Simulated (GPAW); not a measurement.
## Work function of CrSi2P4 monolayer at several levels

Wanted: work functions and dipole of CrSi2P4 monolayer, with the cost of each level.

Program: GPAW 26.7.0. Level of theory: GPAW, PAW setups; layer in a repeated cell with vacuum, relaxation of atoms and in-plane cell, in the first sound run; inputs show where later runs differ. Results are calculated unless marked as measured.

## 1. The starting structure

The cell holds 7 atoms: 4 P, 2 Si and 1 Cr. Cell: a = 3.480 Å, b = 3.480 Å, c = 21.752 Å, α = 90.0°, β = 90.0°, γ = 120.0°. Vacuum lies along c.

## 2. Relaxation

The atoms are relaxed first, since the surface dipole, and with it the work function, follows the positions of the outer layers.

run.py reads:

```python
import json
import numpy as np
from ase import Atoms
from ase.filters import FrechetCellFilter
from ase.optimize import BFGS
from gpaw import GPAW, PW

slab = Atoms(
    ['P', 'Si', 'P', 'Cr', 'P', 'Si', 'P'],
    positions=[
        [0.00000, 0.00000, 7.00000],
        [-0.00000, 2.00918, 7.64444],
        [-0.00000, 2.00918, 9.75444],
        [0.00000, 0.00000, 10.87596],
        [-0.00000, 2.00918, 11.99747],
        [-0.00000, 2.00918, 14.10747],
        [0.00000, 0.00000, 14.75191]],
    cell=[[3.48, 0.0, 0.0], [-1.74, 3.01377, 0.0], [0.0, 0.0, 21.7519]],
    pbc=[True, True, True])

slab.calc = GPAW(mode=PW(600), xc='PBE', kpts={'size': (9, 9, 1), 'gamma': True},
                 occupations={'name': 'fermi-dirac', 'width': 0.05}, nbands='200%',
                 convergence={'density': 1e-05}, maxiter=200,
                 symmetry={'tolerance': 1e-3}, txt='slab.txt')
result = {}
# The in-plane cell is free; stress needs a cell that repeats along all three vectors
path = []
opt = BFGS(FrechetCellFilter(slab, mask=[1, 1, 0, 0, 0, 1]), maxstep=0.2)
opt.attach(lambda: path.append((slab.get_potential_energy(), slab.positions.tolist(), slab.get_forces().tolist())))
result['relaxed'] = bool(opt.run(fmax=0.02, steps=45))
result['path'] = path
result['cell'] = slab.cell.tolist()
print('in-plane lattice', slab.cell.cellpar().round(4)[[0, 1, 5]])
energy = slab.get_potential_energy()
fermi = slab.calc.get_fermi_level()
v = slab.calc.get_electrostatic_potential().mean((0, 1)) - fermi
n = slab.calc.get_pseudo_density().mean((0, 1))
L = slab.cell[2, 2]
z = np.arange(len(v)) * L / len(v)
low, high = slab.positions[:, 2].min(), slab.positions[:, 2].max()
below, above = np.interp([low - 4.8, high + 4.8], z, v)
slopes = [np.interp(x, z, np.gradient(v, z)) for x in (low - 4.8, high + 4.8)]
eps = np.array([[slab.calc.get_eigenvalues(k, s) for k in range(len(slab.calc.get_ibz_k_points()))]
                for s in range(slab.calc.get_number_of_spins())]) - fermi
top, bottom = eps[eps < 0].max(), eps[eps > 0].min()
dipole = slab.get_dipole_moment()[2]
print(f'energy {energy:.4f} eV, Fermi level {fermi:.4f} eV, dipole {dipole:.5f} e A')
print(f'potential 4.8 A off the faces, from the Fermi level: lower {below:.4f} eV, upper {above:.4f} eV')
print(f'slope of the potential there: lower {slopes[0]:.5f}, upper {slopes[1]:.5f} eV/A')
print(f'nearest levels on the mesh: {top:.4f} and {bottom:.4f} eV')
print('magnetic moment', round(slab.get_magnetic_moment(), 3))
result.update(energy=energy, fermi=fermi, dipole=dipole, below=below, above=above, slopes=slopes, edges=[top, bottom],
              z=z.tolist(), v=v.tolist(), n=n.tolist(), positions=slab.positions.tolist(),
              forces=slab.get_forces(apply_constraint=False).tolist(), moments=slab.get_magnetic_moments().tolist())
json.dump(result, open('result.json', 'w'))
```

The run is started by

```console
$ OMP_NUM_THREADS=1 OPENBLAS_NUM_THREADS=1 python run.py
```

The program printed:

```text
Step          Energy          fmax
BFGS:    0      -40.378180        3.646337
BFGS:    1      -40.789179        3.267258
BFGS:    2      -41.797709        1.706934
BFGS:    3      -42.138775        2.293980
BFGS:    4      -42.339666        1.896361
BFGS:    5      -42.699244        0.864051
BFGS:    6      -42.812916        0.756133
BFGS:    7      -42.861277        0.709160
BFGS:    8      -42.905852        0.628630
BFGS:    9      -42.955220        0.500913
BFGS:   10      -42.996520        0.774772
BFGS:   11      -43.031679        0.713868
BFGS:   12      -43.054601        0.332962
BFGS:   13      -43.060912        0.119326
BFGS:   14      -43.061900        0.017997
in-plane lattice [  3.4139   3.4139 120.    ]
energy -43.0612 eV, Fermi level 1.3977 eV, dipole 0.00031 e A
potential 4.8 A off the faces, from the Fermi level: lower 5.2017 eV, upper 5.2012 eV
slope of the potential there: lower 0.00008, upper 0.00025 eV/A
nearest levels on the mesh: -0.1913 and 0.1567 eV
magnetic moment 0.0
```

Run time: 18 min. Hardware: 1 thread of Intel Xeon Platinum 8488C (Sapphire Rapids), shared host; peak memory 0.57 GiB.

This run has no spin polarisation, although Cr can carry a moment.

Numbers from this step:

```yaml
dipole_along_the_normal: 3.13e-4 e·Å
levels_nearest_the_fermi_level_on_the_mesh: -0.1913, 0.1567 eV from the Fermi level
```

The electrostatic potential energy of an electron (without an applied field's), less the Fermi level, planar mean oscillates, so the rows of the table below give means over windows of 1.65 Å about each position, cut where the curve ends. Its maxima inside the range that stand out by 2 % of the span (Å: eV): 6.8: -10.9, 8.4: 1.48, 10.2: -6.14, 11.6: -6.15, 13.3: 1.48, 15.0: -10.9. Its minima: 6.3: -15.1, 7.2: -13.2, 9.6: -13.5, 10.9: -12.6, 12.2: -13.5, 14.5: -13.2, 15.5: -15.1.

Table of electrostatic potential energy of an electron (without an applied field's), less the Fermi level, planar mean by z; means over each step:

```csv
z (Å),"electrostatic potential energy of an electron (without an applied field's), less the Fermi level, planar mean (eV)"
0.82,5.20
2.47,5.20
4.12,4.97
5.77,-5.78
7.42,-8.38
9.07,-5.33
10.72,-8.85
12.37,-6.90
14.02,-6.09
15.67,-8.46
17.32,4.64
18.97,5.20
20.62,5.20
```

The pseudo valence density, planar mean by z:

z (Å), pseudo valence density, planar mean (e/Å³) and a bar:
```
        2      0.000 
        3      0.000 
        4      0.003 
        5      0.061 ####
        6      0.293 ##################
        7      0.369 ######################
        8      0.168 ##########
        9      0.244 ###############
       10      0.397 ########################
       11      0.492 ##############################
       12      0.344 #####################
       13      0.196 ############
       14      0.190 ############
       15      0.433 ##########################
       16      0.267 ################
       17      0.031 ##
       18      0.002 
       19      0.000 
       20      0.000
```

The relaxation lowered the energy of the cell by 2.70 eV (energies extrapolated to zero smearing; the optimiser's log prints free energies). The largest force left on a free atom is 0.018 eV/Å.

## 3. The slab's potential

The work function is the vacuum plateau of the electrostatic potential less the Fermi level; a dipole layer lets the two faces have plateaus of their own.

This step: GPAW, PAW setups; slab in vacuum (GPAW 26.7.0).

The cell differs from the one that the last finished run ended in (c 21.752 → 23.302 Å).

Changes to run.py since step 2:

```diff
@@ -3,4 +3,2 @@
 from ase import Atoms
-from ase.filters import FrechetCellFilter
-from ase.optimize import BFGS
 from gpaw import GPAW, PW
@@ -10,25 +8,18 @@
     positions=[
-        [0.00000, 0.00000, 7.00000],
-        [-0.00000, 2.00918, 7.64444],
-        [-0.00000, 2.00918, 9.75444],
-        [0.00000, 0.00000, 10.87596],
-        [-0.00000, 2.00918, 11.99747],
-        [-0.00000, 2.00918, 14.10747],
-        [0.00000, 0.00000, 14.75191]],
-    cell=[[3.48, 0.0, 0.0], [-1.74, 3.01377, 0.0], [0.0, 0.0, 21.7519]],
-    pbc=[True, True, True])
+        [-0.00000, -0.00000, 7.00000],
+        [-0.00000, 1.97099, 8.06028],
+        [-0.00000, 1.97099, 10.33256],
+        [-0.00000, -0.00000, 11.65094],
+        [-0.00000, 1.97099, 12.96932],
+        [-0.00000, 1.97099, 15.24160],
+        [0.00000, 0.00000, 16.30188]],
+    cell=[[3.41385, -0.0, 0.0], [-1.70693, 2.95649, 0.0], [0.0, 0.0, 23.3019]],
+    pbc=[True, True, False])
 
-slab.calc = GPAW(mode=PW(600), xc='PBE', kpts={'size': (9, 9, 1), 'gamma': True},
+slab.calc = GPAW(mode=PW(400), xc='PBE', kpts={'size': (9, 9, 1), 'gamma': True},
                  occupations={'name': 'fermi-dirac', 'width': 0.05}, nbands='200%',
                  convergence={'density': 1e-05}, maxiter=200,
+                 poissonsolver={'dipolelayer': 'xy'},
                  symmetry={'tolerance': 1e-3}, txt='slab.txt')
 result = {}
-# The in-plane cell is free; stress needs a cell that repeats along all three vectors
-path = []
-opt = BFGS(FrechetCellFilter(slab, mask=[1, 1, 0, 0, 0, 1]), maxstep=0.2)
-opt.attach(lambda: path.append((slab.get_potential_energy(), slab.positions.tolist(), slab.get_forces().tolist())))
-result['relaxed'] = bool(opt.run(fmax=0.02, steps=45))
-result['path'] = path
-result['cell'] = slab.cell.tolist()
-print('in-plane lattice', slab.cell.cellpar().round(4)[[0, 1, 5]])
 energy = slab.get_potential_energy()
```

The program printed:

```text
energy -43.0234 eV, Fermi level 0.9592 eV, dipole -0.00029 e A
potential 4.8 A off the faces, from the Fermi level: lower 5.1982 eV, upper 5.2045 eV
slope of the potential there: lower -0.00008, upper 0.00008 eV/A
nearest levels on the mesh: -0.1917 and 0.1569 eV
magnetic moment 0.0
```

The job ended after 38 s (1 thread; peak memory 0.21 GiB).

Numbers from this step:

```yaml
dipole_along_the_normal: -2.86e-4 e·Å
levels_nearest_the_fermi_level_on_the_mesh: -0.1917, 0.1569 eV from the Fermi level
upper_work_function: 5.205 eV
lower_work_function: 5.198 eV
```

The electrostatic potential energy of an electron (without an applied field's), less the Fermi level, planar mean oscillates, so the rows of the table below give means over windows of 1.73 Å about each position, cut where the curve ends. Its maxima inside the range that stand out by 2 % of the span (Å: eV): 7.6: -10.9, 9.3: 1.48, 11.0: -6.12, 12.3: -6.12, 14.0: 1.48, 15.8: -10.9. Its minima: 7.0: -15.1, 8.0: -13.2, 10.4: -13.5, 11.7: -12.6, 12.9: -13.5, 15.3: -13.2, 16.3: -15.1.

The electrostatic potential energy of an electron (without an applied field's), less the Fermi level, planar mean by z; means over each step:

```csv
z (Å),"electrostatic potential energy of an electron (without an applied field's), less the Fermi level, planar mean (eV)"
0.86,5.20
2.59,5.20
4.32,5.15
6.05,-0.390
7.78,-11.5
9.51,-3.33
11.24,-9.60
12.97,-7.49
14.70,-5.36
16.43,-8.39
18.16,4.70
19.89,5.20
21.62,5.20
```

Table of pseudo valence density, planar mean by z:

```csv
z (Å),"pseudo valence density, planar mean (e/Å³)"
3,1.8e-5
4,3.6e-4
5,0.00662
6,0.108
7,0.322
8,0.276
9,0.156
10,0.272
11,0.407
12,0.435
13,0.290
14,0.165
15,0.211
16,0.414
17,0.199
18,0.0163
19,8.3e-4
20,4.7e-5
```

The potential is flat to 7.6e-5 eV/Å where it is read, so the vacuum is wide enough.

## 4. Self-consistent run: xc = "vdW-DF2"

The same geometry under vdW-DF2, to see how far the functional moves the levels against the vacuum (the van der Waals functionals take revPBE setups).

Changes to run.py since step 3:

```diff
@@ -18,3 +18,3 @@
 
-slab.calc = GPAW(mode=PW(400), xc='PBE', kpts={'size': (9, 9, 1), 'gamma': True},
+slab.calc = GPAW(mode=PW(400), xc='vdW-DF2', kpts={'size': (9, 9, 1), 'gamma': True},
                  occupations={'name': 'fermi-dirac', 'width': 0.05}, nbands='200%',
```

The program printed:

```text
energy -235.6943 eV, Fermi level 0.8041 eV, dipole -0.00029 e A
potential 4.8 A off the faces, from the Fermi level: lower 5.5461 eV, upper 5.5524 eV
slope of the potential there: lower -0.00025, upper 0.00025 eV/A
nearest levels on the mesh: -0.2007 and 0.1615 eV
magnetic moment 0.0
```

Run time: 49 s. Hardware: 1 thread; peak memory 0.36 GiB.

Numbers from this step:

```yaml
dipole_along_the_normal: -2.88e-4 e·Å
levels_nearest_the_fermi_level_on_the_mesh: -0.2007, 0.1615 eV from the Fermi level
upper_work_function: 5.552 eV
lower_work_function: 5.546 eV
```

The electrostatic potential energy of an electron (without an applied field's), less the Fermi level, planar mean oscillates, so the rows of the table below give means over windows of 1.73 Å about each position, cut where the curve ends. Its maxima inside the range that stand out by 2 % of the span (Å: eV): 7.6: -10.8, 9.3: 1.27, 11.0: -6.15, 12.3: -6.15, 14.0: 1.28, 15.8: -10.8. Its minima: 7.0: -15.0, 8.0: -13.2, 10.4: -13.5, 11.7: -12.7, 12.9: -13.5, 15.3: -13.2, 16.3: -15.0.

The electrostatic potential energy of an electron (without an applied field's), less the Fermi level, planar mean by z; means over each step:

```csv
z (Å),"electrostatic potential energy of an electron (without an applied field's), less the Fermi level, planar mean (eV)"
0.86,5.55
2.59,5.55
4.32,5.49
6.05,-0.237
7.78,-11.4
9.51,-3.47
11.24,-9.65
12.97,-7.53
14.70,-5.47
16.43,-8.30
18.16,4.98
19.89,5.55
21.62,5.55
```

The pseudo valence density, planar mean by z:

```csv
z (Å),"pseudo valence density, planar mean (e/Å³)"
3,2.6e-5
4,4.6e-4
5,0.00744
6,0.108
7,0.320
8,0.277
9,0.153
10,0.273
11,0.406
12,0.433
13,0.293
14,0.163
15,0.210
16,0.416
17,0.198
18,0.0174
19,0.00104
20,6.3e-5
21,4.9e-6
```

Force by atom:

```csv
atom,x (eV/Å),y (eV/Å),z (eV/Å),size
P1,0.000,0.000,-0.160,0.160
Si2,0.000,0.000,-0.186,0.186
P3,0.000,0.000,-0.421,0.421
Cr4,0.000,0.000,0.000,0.000
P5,0.000,0.000,0.421,0.421
Si6,0.000,0.000,0.186,0.186
P7,0.000,0.000,0.160,0.160
```

The upper face's work function is 5.552 eV, against 5.205 eV in the first plane-wave PBE run at this geometry.

## 5. Self-consistent run: xc = "RPBE"

The same geometry under RPBE, to see how far the functional moves the levels against the vacuum.

Changes to run.py since step 4:

```diff
@@ -18,3 +18,3 @@
 
-slab.calc = GPAW(mode=PW(400), xc='vdW-DF2', kpts={'size': (9, 9, 1), 'gamma': True},
+slab.calc = GPAW(mode=PW(400), xc='RPBE', kpts={'size': (9, 9, 1), 'gamma': True},
                  occupations={'name': 'fermi-dirac', 'width': 0.05}, nbands='200%',
```

The program printed:

```text
energy -40.5277 eV, Fermi level 1.0504 eV, dipole -0.00029 e A
potential 4.8 A off the faces, from the Fermi level: lower 5.1117 eV, upper 5.1180 eV
slope of the potential there: lower -0.00009, upper 0.00009 eV/A
nearest levels on the mesh: -0.1942 and 0.1609 eV
magnetic moment 0.0
```

Elapsed: 35 s, on 1 thread; peak memory 0.21 GiB.

Numbers from this step:

- dipole along the normal: -2.87e-4 e·Å
- levels nearest the Fermi level on the mesh: -0.1942, 0.1609 eV from the Fermi level
- upper work function: 5.118 eV
- lower work function: 5.112 eV

The upper face's work function is 5.118 eV, against 5.205 eV in the first plane-wave PBE run at this geometry.

## 6. OptPBE vdW: xc = "optPBE-vdW"

The same geometry under optPBE-vdW, to see how far the functional moves the levels against the vacuum (the van der Waals functionals take revPBE setups).

Changes to run.py since step 5:

```diff
@@ -18,3 +18,3 @@
 
-slab.calc = GPAW(mode=PW(400), xc='RPBE', kpts={'size': (9, 9, 1), 'gamma': True},
+slab.calc = GPAW(mode=PW(400), xc='optPBE-vdW', kpts={'size': (9, 9, 1), 'gamma': True},
                  occupations={'name': 'fermi-dirac', 'width': 0.05}, nbands='200%',
```

The program printed:

```text
energy -83.2973 eV, Fermi level 0.8494 eV, dipole -0.00029 e A
potential 4.8 A off the faces, from the Fermi level: lower 5.4139 eV, upper 5.4202 eV
slope of the potential there: lower -0.00014, upper 0.00014 eV/A
nearest levels on the mesh: -0.1958 and 0.1599 eV
magnetic moment 0.0
```

The job ended after 49 s (1 thread; peak memory 0.36 GiB).

This step gave:

```
levels nearest the Fermi level on the mesh : -0.1958, 0.1599 eV from the Fermi level
upper work function                        : 5.420 eV
lower work function                        : 5.414 eV
```

Table of electrostatic potential energy of an electron (without an applied field's), less the Fermi level, planar mean by z:

```csv
z (Å),"electrostatic potential energy of an electron (without an applied field's), less the Fermi level, planar mean (eV)"
0.0,5.42
0.5,5.41
1.0,5.41
1.5,5.41
2.0,5.41
2.5,5.41
3.0,5.41
3.5,5.41
4.0,5.40
4.5,5.37
5.0,5.25
5.5,4.77
6.0,2.77
6.5,-4.32
7.0,-14.9
7.5,-11.1
8.0,-13.2
8.5,-6.34
9.0,0.561
9.5,0.471
10.0,-8.03
10.5,-12.2
11.0,-6.10
11.5,-11.6
12.0,-8.90
12.5,-7.28
13.0,-13.2
13.5,-3.62
14.0,1.38
14.5,-1.35
15.0,-10.3
15.5,-12.1
16.0,-12.8
16.5,-12.0
17.0,-0.533
17.5,3.90
18.0,5.04
18.5,5.33
19.0,5.40
19.5,5.41
20.0,5.42
20.5,5.42
21.0,5.42
21.5,5.42
22.0,5.42
22.5,5.42
23.0,5.42
```

The upper face's work function is 5.420 eV, against 5.205 eV in the first plane-wave PBE run at this geometry.

## 7. Self-consistent run: xc = "revPBE"

The same geometry under revPBE, to see how far the functional moves the levels against the vacuum.

Changes to run.py since step 6:

```diff
@@ -18,3 +18,3 @@
 
-slab.calc = GPAW(mode=PW(400), xc='optPBE-vdW', kpts={'size': (9, 9, 1), 'gamma': True},
+slab.calc = GPAW(mode=PW(400), xc='revPBE', kpts={'size': (9, 9, 1), 'gamma': True},
                  occupations={'name': 'fermi-dirac', 'width': 0.05}, nbands='200%',
```

The program printed:

```text
energy -40.8952 eV, Fermi level 1.0390 eV, dipole -0.00029 e A
potential 4.8 A off the faces, from the Fermi level: lower 5.1094 eV, upper 5.1157 eV
slope of the potential there: lower -0.00009, upper 0.00009 eV/A
nearest levels on the mesh: -0.1926 and 0.1595 eV
magnetic moment 0.0
```

The job ended after 34 s (1 thread; peak memory 0.22 GiB).

Numbers from this step:

| Property | Result |
| --- | --- |
| dipole along the normal | -2.86e-4 e·Å |
| levels nearest the Fermi level on the mesh | -0.1926, 0.1595 eV from the Fermi level |
| upper work function | 5.116 eV |
| lower work function | 5.109 eV |

The upper face's work function is 5.116 eV, against 5.205 eV in the first plane-wave PBE run at this geometry.

## 8. Self-consistent run: xc = "LDA"

The same geometry under LDA, to see how far the functional moves the levels against the vacuum.

Changes to run.py since step 7:

```diff
@@ -18,3 +18,3 @@
 
-slab.calc = GPAW(mode=PW(400), xc='revPBE', kpts={'size': (9, 9, 1), 'gamma': True},
+slab.calc = GPAW(mode=PW(400), xc='LDA', kpts={'size': (9, 9, 1), 'gamma': True},
                  occupations={'name': 'fermi-dirac', 'width': 0.05}, nbands='200%',
```

The program printed:

```text
energy -47.8033 eV, Fermi level 0.7293 eV, dipole -0.00029 e A
potential 4.8 A off the faces, from the Fermi level: lower 5.4206 eV, upper 5.4269 eV
slope of the potential there: lower -0.00006, upper 0.00006 eV/A
nearest levels on the mesh: -0.1876 and 0.1489 eV
magnetic moment 0.0
```

Wall time 42 s (1 thread); peak memory 0.22 GiB.

Numbers from this step:

* dipole along the normal: -2.85e-4 e·Å
* levels nearest the Fermi level on the mesh: -0.1876, 0.1489 eV from the Fermi level
* upper work function: 5.427 eV
* lower work function: 5.421 eV

The upper face's work function is 5.427 eV, against 5.205 eV in the first plane-wave PBE run at this geometry.

[end of part 1 of 2]

[Logs are printed without paths, hosts, clocks, repeated set-up lines and the standing remarks that a program may print on its own settings, such as how far it seeks lower states.]

[Hosts, paths, dates, database ids (printed as entryN), source tags and the programs' standing remarks are cut or masked in the printed files.]
